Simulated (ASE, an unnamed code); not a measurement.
# Twisted Ti2CO2 MXene bilayer, 21.79° (70 atoms): cost and accuracy of settings

One fixed geometry of twisted Ti2CO2 MXene bilayer, 21.79° (70 atoms) is solved on a ladder of settings. A setting counts as converged where the r.m.s. difference of forces stays under 1 % of the r.m.s. force.

Calculated with the unnamed code; Kohn-Sham DFT, PBE+D4, PAW (set soft_2), plane waves.

### Step 1. Set-up

The cell holds 70 atoms: 14 C, 28 Ti and 28 O. Its edges and angles: a = 8.017 Å, b = 8.017 Å, c = 25.740 Å, α = 90.0°, β = 90.0°, γ = 120.0°. It derives from Ti2CO2 (Ti2CO2 MXene). Ti2CO2 MXene (a = 3.03 Å) under Ti2CO2 MXene (a = 3.03 Å), bilayer, commensurate cell of 7 unit cells a layer, twist 21.79 deg; facing planes 2.86 Å apart; 14 Å of vacuum; layers as built, displaced by a Gaussian of 0.01 Å. Regions: layer 1, 35 atoms (7 C, 14 Ti and 14 O); layer 2, 35 atoms (7 C, 14 Ti and 14 O). Vacuum lies along c.

What the set-up can't give: The main run has no spin polarisation, so moments on Ti can't form in it, and no Hubbard term.

### Step 2. Plane-wave single point

This run is the reference for what follows, at a cutoff of 420 eV.

The input, input.yaml:

```yaml
crystal:
  lattice:
    - [8.0166, 0.0, 0.0]
    - [-4.0083, 6.94258, 0.0]
    - [0.0, 0.0, 25.74]
  atoms:
    - { symbol: C, position: [0.99903, 0.99984, 0.35809] }
    - { symbol: Ti, position: [0.19092, 0.23709, 0.40965] }
    - { symbol: Ti, position: [0.23963, 0.04885, 0.3066] }
    - { symbol: O, position: [0.23771, 0.05107, 0.44484] }
    - { symbol: O, position: [0.18957, 0.23707, 0.27215] }
    - { symbol: C, position: [0.14345, 0.42962, 0.35837] }
    - { symbol: Ti, position: [0.33282, 0.66801, 0.40899] }
    - { symbol: Ti, position: [0.38222, 0.47911, 0.30694] }
    - { symbol: O, position: [0.37847, 0.47519, 0.44421] }
    - { symbol: O, position: [0.33195, 0.66661, 0.27145] }
    - { symbol: C, position: [0.28644, 0.85955, 0.35753] }
    - { symbol: Ti, position: [0.47738, 0.09799, 0.4087] }
    - { symbol: Ti, position: [0.52241, 0.90338, 0.30659] }
    - { symbol: O, position: [0.52427, 0.90487, 0.44461] }
    - { symbol: O, position: [0.47635, 0.09751, 0.27175] }
    - { symbol: C, position: [0.42866, 0.28496, 0.35804] }
    - { symbol: Ti, position: [0.61898, 0.52197, 0.40958] }
    - { symbol: Ti, position: [0.66797, 0.33542, 0.30659] }
    - { symbol: O, position: [0.6681, 0.33247, 0.44412] }
    - { symbol: O, position: [0.62122, 0.52397, 0.27208] }
    - { symbol: C, position: [0.57173, 0.71566, 0.35832] }
    - { symbol: Ti, position: [0.76143, 0.95275, 0.40874] }
    - { symbol: Ti, position: [0.80747, 0.76071, 0.30762] }
    - { symbol: O, position: [0.80944, 0.76222, 0.44495] }
    - { symbol: O, position: [0.76328, 0.95044, 0.27171] }
    - { symbol: C, position: [0.71008, 0.13928, 0.35788] }
    - { symbol: Ti, position: [0.90491, 0.38093, 0.40909] }
    - { symbol: Ti, position: [0.94997, 0.1889, 0.30723] }
    - { symbol: O, position: [0.95519, 0.19433, 0.44447] }
    - { symbol: O, position: [0.90247, 0.38054, 0.27242] }
    - { symbol: C, position: [0.85559, 0.57166, 0.35732] }
    - { symbol: Ti, position: [0.05162, 0.81164, 0.40923] }
    - { symbol: Ti, position: [0.09581, 0.61974, 0.30747] }
    - { symbol: O, position: [0.09479, 0.61872, 0.44397] }
    - { symbol: O, position: [0.04571, 0.80997, 0.27181] }
    - { symbol: C, position: [0.23269, 0.74365, 0.64095] }
    - { symbol: Ti, position: [0.47193, 0.93304, 0.69256] }
    - { symbol: Ti, position: [0.42377, 0.69545, 0.59123] }
    - { symbol: O, position: [0.42667, 0.69504, 0.72794] }
    - { symbol: O, position: [0.47067, 0.93248, 0.55635] }
    - { symbol: C, position: [0.09243, 0.0286, 0.64127] }
    - { symbol: Ti, position: [0.32925, 0.2204, 0.69244] }
    - { symbol: Ti, position: [0.28284, 0.98299, 0.59061] }
    - { symbol: O, position: [0.28087, 0.98248, 0.72822] }
    - { symbol: O, position: [0.32791, 0.22087, 0.55519] }
    - { symbol: C, position: [0.37613, 0.45623, 0.64156] }
    - { symbol: Ti, position: [0.61559, 0.6485, 0.69309] }
    - { symbol: Ti, position: [0.5656, 0.40809, 0.59093] }
    - { symbol: O, position: [0.5674, 0.4064, 0.72812] }
    - { symbol: O, position: [0.61828, 0.64912, 0.556] }
    - { symbol: C, position: [0.66058, 0.88657, 0.64166] }
    - { symbol: Ti, position: [0.90399, 0.07835, 0.6924] }
    - { symbol: Ti, position: [0.85301, 0.83897, 0.59121] }
    - { symbol: O, position: [0.85369, 0.84129, 0.72863] }
    - { symbol: O, position: [0.90005, 0.07705, 0.55554] }
    - { symbol: C, position: [0.52093, 0.17199, 0.64179] }
    - { symbol: Ti, position: [0.75963, 0.36463, 0.69258] }
    - { symbol: Ti, position: [0.71353, 0.12363, 0.59112] }
    - { symbol: O, position: [0.7105, 0.12531, 0.72877] }
    - { symbol: O, position: [0.75612, 0.36234, 0.55583] }
    - { symbol: C, position: [0.80533, 0.60297, 0.64215] }
    - { symbol: Ti, position: [0.0442, 0.79216, 0.69304] }
    - { symbol: Ti, position: [0.99488, 0.55083, 0.59096] }
    - { symbol: O, position: [0.99653, 0.55392, 0.72841] }
    - { symbol: O, position: [0.04423, 0.79199, 0.55619] }
    - { symbol: C, position: [0.95224, 0.31721, 0.64207] }
    - { symbol: Ti, position: [0.18609, 0.50503, 0.69289] }
    - { symbol: Ti, position: [0.13845, 0.2666, 0.59102] }
    - { symbol: O, position: [0.1389, 0.26489, 0.72784] }
    - { symbol: O, position: [0.18568, 0.50436, 0.55566] }
kpoints:
  mp_grid: { grid: [2, 2, 1] }
hamiltonian:
  xc: pbe
  dispersion: d4
scf:
  occupations: { method: fermi_dirac, width: 0.025 }
output:
  forces: true
  populations: true
  dos:
    method: { smearing: { sigma: 0.1 } }
    de: 0.1
    projected:
      site_lists:
        C: [C]
        O: [O]
        Ti: [Ti]
        layer_1: [0, 1, 2, 3, 4, 5, 6, 7, 8, 9, 10, 11, 12, 13, 14, 15, 16, 17, 18, 19, 20, 21, 22, 23, 24, 25, 26, 27, 28, 29, 30, 31, 32, 33, 34]
        layer_2: [35, 36, 37, 38, 39, 40, 41, 42, 43, 44, 45, 46, 47, 48, 49, 50, 51, 52, 53, 54, 55, 56, 57, 58, 59, 60, 61, 62, 63, 64, 65, 66, 67, 68, 69]
  eigenvalues: true
  write_density: true
  write_potential: true
  volumetric_format: npy
  elf: true
```

Command:

```sh
> dft run input.yaml --threads 4 --pin off --max-ram 8192MiB --backend cpu --events-out ev --progress --plain --runs-dir out
```

Numbers of over 12 decimals in the logs are rounded to 6 here.

The program printed:

```text
Engine: dft, aarch64-unknown-linux-gnu
Pseudopotentials: kind: paw
Pseudopotential: C, paw, valence charge 4, recommended cutoff 420 eV (normal), C.paw
Pseudopotential: Ti, paw, valence charge 12, recommended cutoff 420 eV (normal), Ti.paw
Pseudopotential: O, paw, valence charge 6, recommended cutoff 420 eV (normal), O.paw
[... 5 lines on functional and potentials left out ...]
Crystal: 70 atoms, lattice volume = 1432.583 Å³
Basis set: ecut = 420 eV, 28053 PW (Γ), exchange–correlation on 108×108×360 points (8 copies of the dense FFT grid, shifted against one another)
Bands: 350, of which v1, the nominal top of the filled ones, is band 280 counted from 1 (279 counted from 0)
Symmetry: 1 space group operations
Space group: P1 (ITA 1), of the structure as read, at distance tolerance 1.1e-4 Å
k-points: 4
[... 7 lines on functional and potentials left out ...]
Initial density: superposition of atomic densities (neutral atoms: chi_scale 0, normalization atom), corrected by the library's trained network
Initial wavefunctions: pseudopotential atomic-orbital guess
Functional: x = pbe(κ = 0.804, μ = 0.219515), c = pbe(β = 0.066725)
SCF iter   1: F=—  HF=-89478.581315 eV  |F-HF|=—  |Δ(HF+E_count)|=         —  Δρ=5.55e-3  dr2=6.83e-1  ethr=1.77e-3  ⟨swp⟩=6.2  Hψ=5700  notcnv=0  defer=102
preconditioner: auto → Resta (q_TF=auto, 2.333 Å⁻¹)  ε∞=5.3  [insulator: Δε(μ)=0.296 eV  Ē_g=8.652 eV  σ=0.025 eV  W_gap=0.99  n_scr=288 (ndim 8)  ℏωp=18.0 eV  f_vac=0.471  D(μ)=0.25/eV (n_scr^D=0)  ε∞_Penn≈5.3  vacuum switching on, ρ_ref=5.4e-3 e/Å³]
SCF iter   2: F=—  HF=-89478.491721 eV  |F-HF|=—  |Δ(HF+E_count)|=   8.96e-2  Δρ=3.44e-3  dr2=2.54e-1  ethr=1.22e-4  ⟨swp⟩=2.8  Hψ=2245  notcnv=0  defer=217
preconditioner: auto → LDOS  [insulator: Δε(μ)=0.222 eV  Ē_g=8.572 eV  σ=0.025 eV  W_gap=0.98  n_scr=288 (ndim 8)  ℏωp=18.0 eV  f_vac=0.471  D(μ)=1.14/eV (n_scr^D=2)  ε∞_Penn≈5.4  β→1.0]
SCF iter   3: F=—  HF=-89478.460366 eV  |F-HF|=—  |Δ(HF+E_count)|=   3.14e-2  Δρ=1.44e-3  dr2=3.48e-2  ethr=4.53e-5  ⟨swp⟩=3.0  Hψ=2597  notcnv=0  defer=217
SCF iter   4: F=—  HF=-89478.459289 eV  |F-HF|=—  |Δ(HF+E_count)|=   1.08e-3  Δρ=4.05e-4  dr2=5.70e-3  ethr=6.21e-6  ⟨swp⟩=2.5  Hψ=2323  notcnv=0  defer=217
SCF iter   5: F=—  HF=-89478.460060 eV  |F-HF|=—  |Δ(HF+E_count)|=   7.70e-4  Δρ=2.24e-4  dr2=8.62e-4  ethr=1.02e-6  ⟨swp⟩=3.0  Hψ=1741  notcnv=0  defer=217
SCF iter   6: F=—  HF=-89478.460166 eV  |F-HF|=—  |Δ(HF+E_count)|=   1.07e-4  Δρ=5.55e-5  dr2=5.51e-5  ethr=1.54e-7  ⟨swp⟩=3.0  Hψ=2209  notcnv=0  defer=217
SCF iter   7: F=—  HF=-89478.460435 eV  |F-HF|=—  |Δ(HF+E_count)|=   2.68e-4  Δρ=2.10e-5  dr2=1.27e-5  ethr=9.83e-9  ⟨swp⟩=2.0  Hψ=2042  notcnv=0  defer=217
SCF iter   8: F=—  HF=-89478.460437 eV  |F-HF|=—  |Δ(HF+E_count)|=   2.20e-6  Δρ=7.08e-6  dr2=5.73e-6  ethr=2.26e-9  ⟨swp⟩=2.0  Hψ=1687  notcnv=0  defer=217
SCF iter   9: F=—  HF=-89478.460437 eV  |F-HF|=—  |Δ(HF+E_count)|=   2.50e-7  Δρ=5.95e-6  dr2=4.24e-6  ethr=1.02e-9  ⟨swp⟩=2.0  Hψ=1707  notcnv=0  defer=217
SCF iter  10: F=—  HF=-89478.460437 eV  |F-HF|=—  |Δ(HF+E_count)|=   2.82e-7  Δρ=5.08e-6  dr2=2.82e-6  ethr=7.57e-10  ⟨swp⟩=2.0  Hψ=1691  notcnv=0  defer=217
SCF iter  11: F=—  HF=-89478.460436 eV  |F-HF|=—  |Δ(HF+E_count)|=   6.44e-7  Δρ=3.24e-6  dr2=5.60e-7  ethr=5.03e-10  ⟨swp⟩=2.0  Hψ=1652  notcnv=0  defer=217
SCF iter  12: F=—  HF=-89478.460436 eV  |F-HF|=—  |Δ(HF+E_count)|=   2.43e-8  Δρ=2.30e-6  dr2=1.04e-7  ethr=9.99e-11  ⟨swp⟩=2.5  Hψ=1778  notcnv=0  defer=217
SCF iter  13: F=-89478.460436 eV  HF=-89478.460436 eV  |F-HF|=9.44e-9  |Δ(HF+E_count)|=   4.06e-8  Δρ=8.69e-7  dr2=1.66e-8  ethr=1.79e-11  ⟨swp⟩=19.2  Hψ=11429  notcnv=0
SCF 1 converged in 13 iterations: F = -89478.460436 eV  dr2 = 1.66e-8
  greatest PAW one-centre occupation: 0.999 electrons in one spin orbital (limit 2), on the Ti atom at site 1 (counted from 0), in its partial waves of l = 0
WARN: The output density's exchange-correlation potential varies sharply where the density is thin. Do not read a vacuum level from v_tot or v_xc, or from such a field of the output density. On a cell that repeats whose density bears no net charge and no dipole along the vacuum's axis use v_es (v_loc + v_h of the components); [...]
SCF converged after 13 iterations
Free energy (F): -89478.460436 eV
Harris-Foulkes:  -89478.460436 eV  (|F-HF|=9.44e-9)
Internal energy: -89478.458171 eV  (E = F + TS)
E sigma→0 (E₀):  -89478.459304 eV
Entropy (-TS):   -0.002265 eV (-0.032 meV/atom)
Fermi energy:    3.564892 eV
--- Per-component energies (eV) ---
  E_band       = -9340.486093
  E_kinetic    = 13777.636162
  E_local      = -507999.125225  (includes V_loc(G=0)·N_el)
  E_nonlocal   = 1826.196068
  E_hartree    = 247884.094315
  E_xc         = -5505.854485
  E_vxc        = -6935.262827  (∫ρ·V_xc dr)
  E_paw        = -35082.686924  (= ΣΔE_a)
  E_vpaw       = -5778.227618  (= ΣTr[D̂ρ^β])
  E_aug_tail   = 0.073310  (compensation charges beyond the density's cutoff)
  E_ewald      = 195634.409979
  E_disp       = -13.201372  (pairwise vdW)
  E_smearing   = -0.002265  (= −TS)
  E_closure    = 0.000000  (closes the sum)
  Σ components = -89478.460436   (vs F -89478.460436, Δ=0.00e0)
--- Forces (eV/Å), atoms counted from 1 ---
  atom   1  C      0.03084590     0.02907315     0.16219493
  atom   2  Ti    -0.22421890     0.18186693    -0.31155709
  atom   3  Ti    -0.26951338    -0.06155756     0.11200593
  atom   4  O      0.22028052    -0.33610354    -0.17229783
  atom   5  O     -0.04534343     0.18806731     0.10038579
  atom   6  C     -0.09836964     0.02711550    -0.25970216
  atom   7  Ti     0.28725779    -0.09371308    -0.07197388
  atom   8  Ti    -0.09939601    -0.38681367     0.35264329
  atom   9  O      0.17534583     0.17009220    -0.10022166
  atom  10  O      0.10115493    -0.01379652     0.09267945
  atom  11  C     -0.02193615    -0.22202526     0.25535366
  atom  12  Ti     0.17526577    -0.19857960    -0.24315130
  atom  13  Ti     0.09995881     0.28258811     0.23396659
  atom  14  O     -0.09576089    -0.00644938    -0.29051147
[...]
atom  69  O     -0.10660080     0.21840484    -0.04904252
  atom  70  O     -0.02566073     0.02782458     0.11873020
  max |Σ_I F_I| component: 4.62e-6 eV/Å
--- Band table (eV) ---
  k-point 0: bands = ["-54.3301", "-54.3219", "-54.3131", "-54.2945", [... 334 levels ...], "5.8445", "5.8494", "5.8568", "5.8737", "5.8797", "5.8881", "5.8921", "5.9014", "5.9058", "5.9149", "5.9262", "5.9308"]
[...]
--- Löwdin populations: 70 sites ---
  site symbol       q [e]
     0      C      4.9077
     1     Ti     10.8701
     2     Ti     10.8615
[...]
69      O      6.6067
  spilling = 0.003503 (of n_electrons = 560.000000)
```

It took 1.9 min on 4 threads of Arm Neoverse V2, shared host; peak memory 5.2 GiB; 7.4 min of CPU time.

The column dr2 measures how far the density is from self-consistency, as an energy; F and HF (Harris–Foulkes) agree once it is small.

The program notes that it cut back its work space to fit the memory limit and the exchange-correlation potential is rough where the density is thin.

The run gave:

| Quantity | Value |
| --- | --- |
| free energy | -89478.4604 eV |
| free energy per atom | -1278.2637 eV/atom |
| SCF cycles | 13 |
| r.m.s. force component | 0.1871 eV/Å |
| longest force | 0.6086 eV/Å |
| Fermi energy | 3.565 eV |
| gap (highest filled to lowest empty level) | 0.2627 eV |
| potential in mid-vacuum, over the Fermi level | 5.642 eV |
| potential 4.5 Å over the upper face | 5.655 eV |
| potential 4.5 Å under the lower face | 5.629 eV |
| spilling of the projection | 0.003503 |

The r.m.s. force component of 0.19 eV/Å sets the scale for the differences below.

### Step 3. Isolated slab (cell lengthened by the program)

Periodic images along the normal couple through the vacuum; this run cuts them off.

input.yaml, as its differences from that of step 2:

```diff
@@ -7,2 +7,3 @@
     [... the 70 atom lines of step 2 ...]
+  periodic: [true, true, false]
 kpoints:
@@ -31,2 +32 @@
   volumetric_format: npy
-  elf: true
```

The program printed:

```text
Warning: crystal.periodic: the lattice vector that does not repeat stood 0.000° off the slab's normal, 25.740 Å along it as the deck builds it. The run solves the slab on a vector along the normal, 47.343 Å long, with every atom where it was (on the deck's vector they left 13.97 Å outside them, and the widest stretch free of ions among them is 2.84 Å). [...]
crystal.periodic: the lattice vector that does not repeat stood 0.000° off the slab's normal, 25.740 Å along it as the deck builds it. The run solves the slab on a vector along the normal, 47.343 Å long, with every atom where it was (on the deck's vector they left 13.97 Å outside them, [...]
[...]
Crystal: 70 atoms, lattice volume = 2634.907 Å³
Basis set: ecut = 420 eV, 51729 PW (Γ), exchange–correlation on 108×108×640 points (8 copies of the dense FFT grid, shifted against one another)
Bands: 350, of which v1, the nominal top of the filled ones, is band 280 counted from 1 (279 counted from 0)
Symmetry: 1 space group operations
[...]
k-points: 4
[...]
SCF iter   1: F=—  HF=-89478.540886 eV  |F-HF|=—  |Δ(HF+E_count)|=         —  Δρ=4.17e-3  dr2=7.03e-1  ethr=1.77e-3  ⟨swp⟩=10.2  Hψ=7752  notcnv=0  defer=113
[...]
SCF iter  12: F=—  HF=-89478.443723 eV  |F-HF|=—  |Δ(HF+E_count)|=   1.23e-7  Δρ=2.36e-6  dr2=3.47e-7  ethr=2.04e-10  ⟨swp⟩=2.8  Hψ=2175  notcnv=0  defer=217
SCF iter  13: F=-89478.443723 eV  HF=-89478.443723 eV  |F-HF|=2.15e-8  |Δ(HF+E_count)|=   2.23e-7  Δρ=1.19e-6  dr2=4.11e-8  ethr=1.79e-11  ⟨swp⟩=25.5  Hψ=16320  notcnv=0
SCF 1 converged in 13 iterations: F = -89478.443723 eV  dr2 = 4.11e-8
[...]
SCF converged after 13 iterations
Free energy (F): -89478.443723 eV
[...]
Internal energy: -89478.441522 eV  (E = F + TS)
E sigma→0 (E₀):  -89478.442623 eV
Entropy (-TS):   -0.002201 eV (-0.031 meV/atom)
Fermi energy:    -5.641956 eV
[...]
Σ components = -89478.443723   (vs F -89478.443723, Δ=0.00e0)
--- Forces (eV/Å), atoms counted from 1 ---
  atom   1  C      0.03083232     0.02907601     0.16126102
  atom   2  Ti    -0.22420191     0.18185698    -0.31041134
  atom   3  Ti    -0.26948836    -0.06153025     0.11461990
  atom   4  O      0.22025356    -0.33607636    -0.17314575
[...]
atom  70  O     -0.02563382     0.02781497     0.11782111
  max |Σ_I F_I| component: 6.00e-5 eV/Å
--- Band table (eV) ---
[...]
--- Löwdin populations: 70 sites ---
  site symbol       q [e]
     0      C      4.9077
     1     Ti     10.8701
     2     Ti     10.8616
[...]
69      O      6.6068
  spilling = 0.003503 (of n_electrons = 560.000000)
```

Wall time 3.9 min (4 threads); peak memory 6 GiB; 15 min of CPU time.

The program notes that it set the height of the cell itself.

Forces differ from the reference by 0.92 meV/Å r.m.s., 0.49 % of their size; the energy by +0.24 meV/atom and the gap by +0.0056 eV. It took 3.9 min and 13 cycles; the reference's time can't be set against it, since the two runs asked for unlike analyses.

The run gave:

```yaml
free_energy: -89478.4437 eV
free_energy_per_atom: -1278.2635 eV/atom
scf_cycles: 13
r_m_s_force_component: 0.1871 eV/Å
longest_force: 0.6082 eV/Å
fermi_energy: -5.642 eV
spacing_of_highest_filled_and_lowest_empty_level: 0.2683 eV
potential_4p5_a_over_the_upper_face: 5.679 eV
potential_4p5_a_under_the_lower_face: 5.604 eV
spilling_of_the_projection: 0.003503
```

Length of the force by element:

| element | coordination | atoms | mean length of the force (eV/Å) | spread | least | most |
| --- | --- | --- | --- | --- | --- | --- |
| C | all | 14 | 0.301 | 0.114 | 0.106 | 0.546 |
| O | all | 28 | 0.271 | 0.106 | 0.0884 | 0.557 |
| Ti | all | 28 | 0.335 | 0.120 | 0.0547 | 0.608 |

Löwdin charges by element (they lack the spilled electrons, 0.028 e an atom on average):

| element | coordination | atoms | mean charge (e) | spread | least | most |
| --- | --- | --- | --- | --- | --- | --- |
| C | all | 14 | -0.907 | 0.0022 | -0.909 | -0.902 |
| O | all | 28 | -0.608 | 0.0048 | -0.618 | -0.597 |
| Ti | all | 28 | 1.13 | 0.0046 | 1.12 | 1.14 |

By region:

| region | atoms | mean length of the force (eV/Å) |
| --- | --- | --- |
| layer 1 | 35 | 0.325 |
| layer 2 | 35 | 0.28 |

Density of states as counts of states in windows of 0.5 eV (from the Fermi level), total and the larger projections:

| from (eV) | to (eV) | total | layer 1 | layer 2 | Ti d | O p | C p |
| --- | --- | --- | --- | --- | --- | --- | --- |
| -10 | -9.5 | 8.9 | 4.4 | 4.4 | 2.0 | 0.1 | 0.0 |
| -9.5 | -7 | 0.0 | 0.0 | 0.0 | 0.0 | 0.0 | 0.0 |
| -7 | -6.5 | 1.1 | 0.6 | 0.5 | 0.3 | 0.5 | 0.2 |
| -6.5 | -6 | 3.2 | 1.7 | 1.5 | 0.8 | 1.5 | 0.5 |
| -6 | -5.5 | 35.3 | 18.0 | 17.1 | 8.4 | 20.7 | 3.2 |
| -5.5 | -5 | 29.2 | 14.2 | 14.8 | 7.4 | 18.8 | 1.7 |
| -5 | -4.5 | 54.3 | 27.5 | 26.6 | 13.3 | 33.4 | 5.6 |
| -4.5 | -4 | 41.8 | 20.3 | 21.2 | 6.7 | 30.8 | 2.0 |
| -4 | -3.5 | 6.1 | 2.8 | 3.2 | 1.6 | 3.4 | 0.8 |
| -3.5 | -3 | 16.7 | 8.3 | 8.3 | 5.2 | 6.1 | 4.9 |
| -3 | -2.5 | 10.6 | 5.2 | 5.2 | 2.6 | 3.6 | 3.9 |
| -2.5 | -2 | 23.0 | 11.3 | 11.4 | 6.8 | 5.5 | 9.6 |
| -2 | -1.5 | 16.8 | 8.1 | 8.4 | 4.7 | 3.9 | 7.7 |
| -1.5 | -1 | 11.6 | 5.9 | 5.6 | 3.0 | 3.4 | 4.7 |
| -1 | -0.5 | 0.4 | 0.2 | 0.2 | 0.0 | 0.2 | 0.2 |
| -0.5 | 0 | 1.8 | 0.9 | 0.9 | 0.3 | 0.5 | 1.0 |
| 0 | 0.5 | 8.2 | 4.1 | 4.1 | 6.1 | 1.7 | 0.2 |
| 0.5 | 1 | 20.7 | 10.3 | 10.2 | 17.0 | 2.5 | 0.8 |
| 1 | 1.5 | 21.2 | 11.0 | 10.0 | 18.9 | 1.3 | 0.5 |
| 1.5 | 2 | 41.2 | 20.2 | 20.8 | 36.2 | 2.5 | 1.6 |

Between -26 and -10 eV lie 75 more states.

The stored curve holds about 336 of the 560 electrons; the rest, give or take the few that broadening carries across the Fermi level, lie in deeper levels below its range.

The levels nearest the highest filled one (over half full), pooled over k-points and spins:

| level less the highest filled one (eV) | occupation |
| --- | --- |
| -0.998 | 2 |
| -0.988 | 2 |
| -0.0346 | 2.00 |
| -0.0168 | 1.99 |
| -0.0122 | 1.99 |
| 0 | 1.99 |
| 0.268 | 0.008 |
| 0.273 | 0.006 |
| 0.280 | 0.005 |
| 0.298 | 0.002 |
| 0.300 | 0.002 |
| 0.305 | 0.002 |

Planar average of the electrostatic potential energy along the normal, with the Fermi level as zero, after a running mean with a triangular window 4 Å wide at its base:

| height (Å) | potential energy (eV) |
| --- | --- |
| 0.0 | 5.60 |
| 1.3 | 5.60 |
| 2.7 | 5.60 |
| 4.0 | 5.59 |
| 5.3 | 4.23 |
| 6.8 | -4.21 |
| 8.1 | -9.31 |
| 9.5 | -9.04 |
| 10.8 | -8.46 |
| 12.1 | -1.05 |
| 13.5 | -0.26 |
| 14.8 | -7.96 |
| 16.1 | -9.15 |
| 17.5 | -9.33 |
| 18.9 | -4.12 |
| 20.3 | 3.82 |
| 21.6 | 5.65 |
| 22.9 | 5.68 |
| 24.3 | 5.68 |
| 25.6 | 5.68 |
| 26.9 | 5.68 |
| 28.3 | 5.68 |
| 29.7 | 5.68 |
| 31.1 | 5.68 |
| 32.4 | 5.68 |
| 33.7 | 5.68 |
| 35.1 | 5.68 |
| 36.4 | 5.65 |
| 37.7 | 5.61 |
| 39.1 | 5.60 |
| 40.4 | 5.60 |
| 41.9 | 5.60 |
| 43.2 | 5.60 |
| 44.5 | 5.60 |
| 45.9 | 5.60 |
| 47.2 | 5.60 |

[end of part 1 of 3]

[Logs are printed without paths, hosts, clocks, repeated set-up lines and the standing remarks that a program may print on its own settings, such as how far it seeks lower states.]

[Hosts, paths, dates, database ids (printed as entryN), source tags and the programs' standing remarks are cut or masked in the printed files.]
